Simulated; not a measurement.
# Barriers and T(E) in SiC/Cd, part 2 of 2

Wanted: barrier heights, local density of states and T(E) for SiC/Cd. The semiconductor is SiC zinc blende(111), undoped, with its far face capped by hydrogen, and the metal is Cd hcp(0001), with SiC wurtzite(0001) between them (whole bilayers). After relaxation the nearest pair at the metal is Cd–Si at 3.09 Å, at a slant. The common net has a side of 3.09 Å, which strains the semiconductor by -0.2 %, the layer between by +0.0 % and the metal by +2.0 %, against typed lattice constants near PBE's. The first steps treat the bulk crystals alone.

PBE DFT, plane waves, PAW files (the session's first sound run).

So far, transmission at the Fermi level (a spin, zone mean): step 5 (the contact's transmission, atomic planes in the barrier 8 …) 7.2e-4. Also channels of the lower lead: step 5 0.00926.

## Step 6: The contact's transmission, atomic planes in the barrier 16, gap between the electrodes 22.88 Å

System of this step: SiC/Cd. The cell holds 43 atoms: 15 C, 15 Si, 12 Cd and 1 H. Its edges and angles: a = 3.090 Å, b = 3.090 Å, c = 84.845 Å, α = 90.0°, β = 90.0°, γ = 120.0°. Regions: left electrode, 14 atoms (7 C and 7 Si); barrier, 16 atoms (8 C and 8 Si); right electrode, 12 atoms (12 Cd). Vacuum lies along c.

A thicker layer between them.

Input file input.yaml:

```yaml
crystal:
  lattice:
    - [3.09, 0.0, 0.0]
    - [-1.545, 2.6760184977, 0.0]
    - [0.0, 0.0, 84.8450886022]
  atoms:
    - { symbol: C, position: [0.66666667, 0.33333333, 0.095468107] }
    - { symbol: Si, position: [0.0, 0.0, 0.102930599] }
    - { symbol: C, position: [0.0, 0.0, 0.1252831915] }
    - { symbol: Si, position: [0.33333333, 0.66666667, 0.1327456835] }
    - { symbol: C, position: [0.33333333, 0.66666667, 0.1550982761] }
    - { symbol: Si, position: [0.66666667, 0.33333333, 0.162560768] }
    - { symbol: C, position: [0.66666667, 0.33333333, 0.1849133606] }
    - { symbol: Si, position: [0.0, 0.0, 0.1923758525] }
[... 31 atom lines left out ...]
    - { symbol: Cd, position: [0.66666667, 0.33333333, 0.8495886642] }
    - { symbol: Cd, position: [0.33333333, 0.66666667, 0.8835426809] }
    - { symbol: Cd, position: [0.66666667, 0.33333333, 0.9174966976] }
    - { symbol: H, position: [0.66666667, 0.33333333, 0.0825033024] }
kpoints:
  mp_grid: { grid: [12, 12, 1] }
scf:
  occupations: { method: fermi_dirac, width: 0.1 }
  max_iter: 150
hamiltonian:
  xc: pbe
efield:
  axis: 3
  dipole_correction: true
output:
  transmission:
    kmesh: [18, 18]
    e_range: [-2.5, 2.5]
    de: 0.05
    leads: [[5, 7], [36, 38]]
  dos: { projected: true, e_range: [-6, 5], de: 0.05 }
  write_potential: true
  write_density: true
  volumetric_format: npy
```

The run is started by

```sh
$ dft run input.yaml --threads 4 --pin off --max-ram 16384MiB --backend cpu --events-out ev --progress --plain --runs-dir out
```

Wall time 5.5 min (4 threads of Arm Neoverse V2, shared host); peak memory 5 GiB.

Numbers from this step:

* free energy: -112375.6342 eV
* Fermi energy: 9.708 eV
* transmission at the Fermi level (a spin, zone mean): 3.21e-6
* potential step in the lower lead: 66 meV
* potential step in the upper lead: 13.7 meV

One spin. Table of transmission, zone mean by energy, zero at the Fermi level:

energy (eV), transmission, zone mean and a bar:
```
   -2.400      0.094 ##########
   -2.200      0.036 ####
   -2.000      0.045 #####
   -1.800      0.039 ####
   -1.600      0.003 
   -1.400      0.000 
   -1.200      0.000 
   -1.000      0.000 
   -0.800      0.000 
   -0.600      0.000 
   -0.400      0.000 
   -0.200      0.000 
    0.000      0.000 
    0.200      0.000 
    0.400      0.000 
    0.600      0.000 
    0.800      0.000 
    1.000      0.000 
    1.200      0.000 
    1.400      0.001 
    1.600      0.050 ######
    1.800      0.079 #########
    1.900      0.171 ###################
    2.000      0.183 ####################
    2.200      0.193 ######################
    2.350      0.269 ##############################
    2.400      0.236 ##########################
```

One spin. The open channels, zone mean by energy, zero at the Fermi level:

| energy (eV) | lower lead | upper lead |
| --- | --- | --- |
| -2.400 | 0.972 | 0.725 |
| -2.200 | 0.676 | 0.744 |
| -2.000 | 0.472 | 0.753 |
| -1.800 | 0.306 | 0.781 |
| -1.600 | 0.157 | 0.799 |
| -1.400 | 0 | 0.762 |
| -1.200 | 0 | 0.818 |
| -1.000 | 0 | 0.744 |
| -0.800 | 0 | 0.781 |
| -0.600 | 0 | 0.762 |
| -0.400 | 0 | 0.651 |
| -0.200 | 0 | 0.651 |
| 0.000 | 0.00926 | 0.719 |
| 0.200 | 0.0648 | 0.904 |
| 0.400 | 0.102 | 0.910 |
| 0.600 | 0.139 | 0.892 |
| 0.800 | 0.176 | 1.04 |
| 1.000 | 0.231 | 1.05 |
| 1.200 | 0.306 | 1.08 |
| 1.400 | 0.343 | 1.17 |
| 1.600 | 0.472 | 1.13 |
| 1.800 | 0.528 | 1.27 |
| 2.000 | 0.602 | 1.20 |
| 2.200 | 0.639 | 1.25 |
| 2.400 | 0.769 | 1.35 |

Transmission over k1 and k2. At 0.0000 eV from the Fermi level.

Ten even steps from '_' (0.00 × 1e-4) to '@' (3.46 × 1e-4):
```
____________________________________
____________________________________
____________________________________
____________________________________
____________________________________
____________________________________
____________________________________
____________________________________
@@__________________________________
____________________________________
____________________________________
____________________________________
____________________________________
____________________________________
____________________________________
____________________________________
____________________________________
@@________________@@________________
```
Columns: k1 (b1) from -0.5 to 0.444; rows upwards: k2 (b2) from -0.5 to 0.444.

Projected DOS an atom over height of the atomic layer and energy from the Fermi level. Layers: H C Si C Si C Si C Si C Si C Si C Si C Si C Si C Si C Si C Si C Si C Si C Si Cd Cd Cd Cd Cd Cd Cd Cd Cd Cd Cd Cd; projections on atoms miss part of the total, and the computed bands can run out at the top of the range; a column is the mean of 3 neighbouring layers, the last of those left over.

Ten even steps from '0' (0.00 states/eV) to '9' (0.79 states/eV), each cell a mean:
```
333233434310000
334343323310000
334333434420000
224343433320000
212122333220000
111112333221111
011111211121111
000010000021111
000000000022222
000000000032222
000000000021111
000000000011111
000000000022222
222211011222223
253533232433223
374646464623333
475758696733333
486758676732223
376757575722223
475656464622332
454555454532222
443444443422222
```
Columns: height of the atomic layer (Å) from 7.94 to 77.8 (not evenly spaced); rows upwards: energy from the Fermi level (eV) from -6 to 5.

The semiconductor's channels close between -1.45 and -0.05 eV. In the worse lead the potential repeats within 66 meV, which the program flags as too much for a lead, so a field runs through the lead, as a polar stacking gives, or the lead is short. At one or more of this run's solves the program warned of density in the dipole ramp over its bound, where dipole, forces and levels can be off.

## Step 7: The first cell with another functional

This step: LDA DFT, plane waves, PAW files; ballistic transmission by layer matching between semi-infinite leads.

System of this step: SiC/Cd. The cell holds 35 atoms: 11 C, 11 Si, 12 Cd and 1 H. Its edges and angles: a = 3.090 Å, b = 3.090 Å, c = 74.669 Å, α = 90.0°, β = 90.0°, γ = 120.0°. Regions: left electrode, 14 atoms (7 C and 7 Si); barrier, 8 atoms (4 C and 4 Si); right electrode, 12 atoms (12 Cd). Vacuum lies along c.

The first cell is run again with another functional of like gap, which tests the alignment more than the gap.

Input file input.yaml:

```yaml
crystal:
  lattice:
    - [3.09, 0.0, 0.0]
    - [-1.545, 2.6760184977, 0.0]
    - [0.0, 0.0, 74.6686848955]
  atoms:
    - { symbol: C, position: [0.66666667, 0.33333333, 0.1084792107] }
    - { symbol: Si, position: [0.0, 0.0, 0.1169587466] }
    - { symbol: C, position: [0.0, 0.0, 0.1423577166] }
    - { symbol: Si, position: [0.33333333, 0.66666667, 0.1508372525] }
    - { symbol: C, position: [0.33333333, 0.66666667, 0.1762362226] }
    - { symbol: Si, position: [0.66666667, 0.33333333, 0.1847157585] }
    - { symbol: C, position: [0.66666667, 0.33333333, 0.2101147286] }
    - { symbol: Si, position: [0.0, 0.0, 0.2185942645] }
[... 23 atom lines left out ...]
    - { symbol: Cd, position: [0.66666667, 0.33333333, 0.8290894887] }
    - { symbol: Cd, position: [0.33333333, 0.66666667, 0.8676710114] }
    - { symbol: Cd, position: [0.66666667, 0.33333333, 0.906252534] }
    - { symbol: H, position: [0.66666667, 0.33333333, 0.093747466] }
kpoints:
  mp_grid: { grid: [12, 12, 1] }
scf:
  occupations: { method: fermi_dirac, width: 0.1 }
  max_iter: 150
hamiltonian:
  xc: lda
efield:
  axis: 3
  dipole_correction: true
output:
  transmission:
    kmesh: [18, 18]
    e_range: [-2.5, 2.5]
    de: 0.05
    leads: [[5, 7], [28, 30]]
  dos: { projected: true, e_range: [-6, 5], de: 0.05 }
  write_potential: true
  write_density: true
  volumetric_format: npy
```

Elapsed: 3.6 min, on 4 threads; peak memory 4 GiB; 14 min of CPU time.

This step gave:

- free energy: -106801.9530 eV
- Fermi energy: 9.186 eV
- transmission at the Fermi level (a spin, zone mean): 7.60e-4
- potential step in the lower lead: 49.5 meV
- potential step in the upper lead: 14.8 meV

One spin. The transmission, zone mean by energy, zero at the Fermi level:

energy (eV), transmission, zone mean and a bar:
```
    -2.50      0.105 ###########
    -2.35      0.073 ########
    -2.25      0.067 #######
    -2.10      0.070 ########
    -1.95      0.044 #####
    -1.80      0.047 #####
    -1.70      0.048 #####
    -1.55      0.026 ###
    -1.40      0.001 
    -1.30      0.000 
    -1.15      0.000 
    -1.00      0.000 
    -0.90      0.000 
    -0.75      0.000 
    -0.60      0.000 
    -0.45      0.000 
    -0.35      0.000 
    -0.20      0.000 
    -0.05      0.000 
     0.00      0.001 
     0.05      0.001 
     0.20      0.006 #
     0.35      0.009 #
     0.45      0.016 ##
     0.60      0.029 ###
     0.75      0.022 ##
     0.90      0.021 ##
     1.00      0.020 ##
     1.15      0.026 ###
     1.30      0.030 ###
     1.40      0.034 ####
     1.55      0.079 #########
     1.70      0.100 ###########
     1.80      0.110 ############
     1.95      0.168 ##################
     2.10      0.181 ####################
     2.25      0.255 ############################
     2.35      0.276 ##############################
     2.50      0.262 ############################
```

One spin. Open channels, zone mean against energy, zero at the Fermi level:

| energy (eV) | lower lead | upper lead |
| --- | --- | --- |
| -2.50 | 1.17 | 0.707 |
| -2.35 | 0.972 | 0.725 |
| -2.25 | 0.787 | 0.744 |
| -2.10 | 0.676 | 0.790 |
| -1.95 | 0.472 | 0.716 |
| -1.80 | 0.398 | 0.781 |
| -1.70 | 0.306 | 0.781 |
| -1.55 | 0.157 | 0.744 |
| -1.40 | 0.0463 | 0.744 |
| -1.30 | 0 | 0.744 |
| -1.15 | 0 | 0.836 |
| -1.00 | 0 | 0.781 |
| -0.90 | 0 | 0.707 |
| -0.75 | 0 | 0.744 |
| -0.60 | 0 | 0.799 |
| -0.45 | 0 | 0.725 |
| -0.35 | 0 | 0.688 |
| -0.20 | 0 | 0.645 |
| -0.05 | 0 | 0.682 |
| 0.00 | 0.00926 | 0.719 |
| 0.05 | 0.00926 | 0.756 |
| 0.20 | 0.0648 | 0.904 |
| 0.35 | 0.0648 | 0.978 |
| 0.45 | 0.120 | 0.985 |
| 0.60 | 0.139 | 0.966 |
| 0.75 | 0.176 | 1.00 |
| 0.90 | 0.213 | 1.06 |
| 1.00 | 0.213 | 1.06 |
| 1.15 | 0.306 | 1.08 |
| 1.30 | 0.343 | 1.13 |
| 1.40 | 0.343 | 1.17 |
| 1.55 | 0.435 | 1.21 |
| 1.70 | 0.472 | 1.13 |
| 1.80 | 0.528 | 1.22 |
| 1.95 | 0.602 | 1.27 |
| 2.10 | 0.602 | 1.18 |
| 2.25 | 0.639 | 1.29 |
| 2.35 | 0.713 | 1.29 |
| 2.50 | 0.843 | 1.38 |

Transmission over k1 and k2. At 0.0000 eV from the Fermi level.

Ten even steps from '_' (0.0000) to '@' (0.0821):
```
____________________________________
____________________________________
____________________________________
____________________________________
____________________________________
____________________________________
____________________________________
____________________________________
@@__________________________________
____________________________________
____________________________________
____________________________________
____________________________________
____________________________________
____________________________________
____________________________________
____________________________________
@@________________@@________________
```
Columns: k1 (b1) from -0.5 to 0.444; rows upwards: k2 (b2) from -0.5 to 0.444.

Projected DOS an atom over height of the atomic layer and energy from the Fermi level. Layers: H C Si C Si C Si C Si C Si C Si C Si C Si C Si C Si C Si Cd Cd Cd Cd Cd Cd Cd Cd Cd Cd Cd Cd; projections on atoms miss part of the total, and the computed bands can run out at the top of the range; a column is the mean of 3 neighbouring layers, the last of those left over.

Ten even steps from '_' (0.000 states/eV) to '@' (0.695 states/eV), each cell a mean:
```
------------==::________
----++==++--==--________
--====--====++--________
----======--==--________
::::::::::------________
....::..::::--::........
__..........::::........
____..__....__::::......
______________::::::::::
______________--::::::::
______________::........
______________::..::::::
______________::::::::::
::--::==..::..::::------
--**==**--++::==--------
==%%++%%++##++++------==
==@@**%%**@@**++----==--
==%%**%%**@@##**--------
==%%##%%**%%##++::------
==##++##****++++::------
==++++**++**++++--::::::
++====++==++====::::::::
```
Columns: height of the atomic layer (Å) from 7.94 to 66.2 (not evenly spaced); rows upwards: energy from the Fermi level (eV) from -6 to 5.

The semiconductor's channels close between -1.40 and +0.00 eV. In the worse lead the potential repeats within 50 meV, which the program flags as too much for a lead, so a field runs through the lead, as a polar stacking gives, or the lead is short. At one or more of this run's solves the program warned of density in the dipole ramp over its bound, where dipole, forces and levels can be off.

## Step 8: A check of the settings

This step: PBE DFT, plane waves, PAW files; ballistic transmission by layer matching between semi-infinite leads; changed: output.transmission.kmesh = [14, 14].

It is meant to test whether the mesh across the current is converged. Where the input is shown as a difference, that is against the step before, not the twin.

Changes to input.yaml since step 7:

```diff
@@ -47,3 +47,3 @@
 hamiltonian:
-  xc: lda
+  xc: pbe
 efield:
@@ -53,3 +53,3 @@
   transmission:
-    kmesh: [18, 18]
+    kmesh: [14, 14]
     e_range: [-2.5, 2.5]
```

Run time: 3 min. Hardware: 4 threads; peak memory 4 GiB.

This number moved little. The mean transmission between -2.50 and +2.50 eV is 0.0533 against 0.0533 in the twin: no change within 1 %.

Side by side:

| quantity | this run | sound run | difference |
| --- | --- | --- | --- |
| transmission at the Fermi level (a spin, zone mean) | 0.0011863 | 7.176e-4 | 4.7e-4 |
| channels of the lower lead | 0.015306 | 0.0092593 | 0.00605 |
| channels of the upper lead | 0.80102 | 0.71914 | 0.0819 |

One result that differs is the transmission at the Fermi level (a spin, zone mean), 0.00119 against 7.2e-4.

## Step 9: What came out

```json
{"valence edge of the semiconductor lead against the Fermi level, 8 planes": "-1.45 eV", "conduction edge of the semiconductor lead against the Fermi level, 8 planes": "+0.00 eV", "valence edge of the semiconductor lead against the Fermi level, 16 planes": "-1.45 eV", "conduction edge of the semiconductor lead against the Fermi level, 16 planes": "-0.05 eV", "valence edge of the semiconductor lead against the Fermi level, LDA": "-1.40 eV", "conduction edge of the semiconductor lead against the Fermi level, LDA": "+0.00 eV"}
```

**Reading.** The metal's Fermi level lies at the conduction edge of the semiconductor (edges at -1.45 and +0.00 eV), so no Schottky barrier is left for electrons in the semiconductor, and the layer between limits the current. The edges are read from the typed mesh and energy grid, to 0.05 eV at best; the semiconductor's potential still steps by 49 meV a period, so they depend on where the lead is cut. Adding 8 atomic planes to the layer under the metal moves the conduction edge by -0.05 eV, about one grid step or less. LDA moves the edges to -1.40 and +0.00 eV, 1.40 eV apart on the grid against 1.45 eV. The semiconductor is undoped and only a few nanometres thick, with its far face capped by hydrogen. A semilocal functional narrows gaps, and the two barriers add up to the gap, so their sum is too small. No spin-orbit coupling, phonons, disorder or image charges enter; the interfaces are ordered, one cell wide and lattice-matched by strain. Semilocal gaps are too small, which can bring a band edge of the barrier nearer to the Fermi level than it is.

[Logs are printed without paths, hosts, clocks, repeated set-up lines and the standing remarks that a program may print on its own settings, such as how far it seeks lower states.]

[Hosts, paths, dates, database ids (printed as entryN), source tags and the programs' standing remarks are cut or masked in the printed files.]
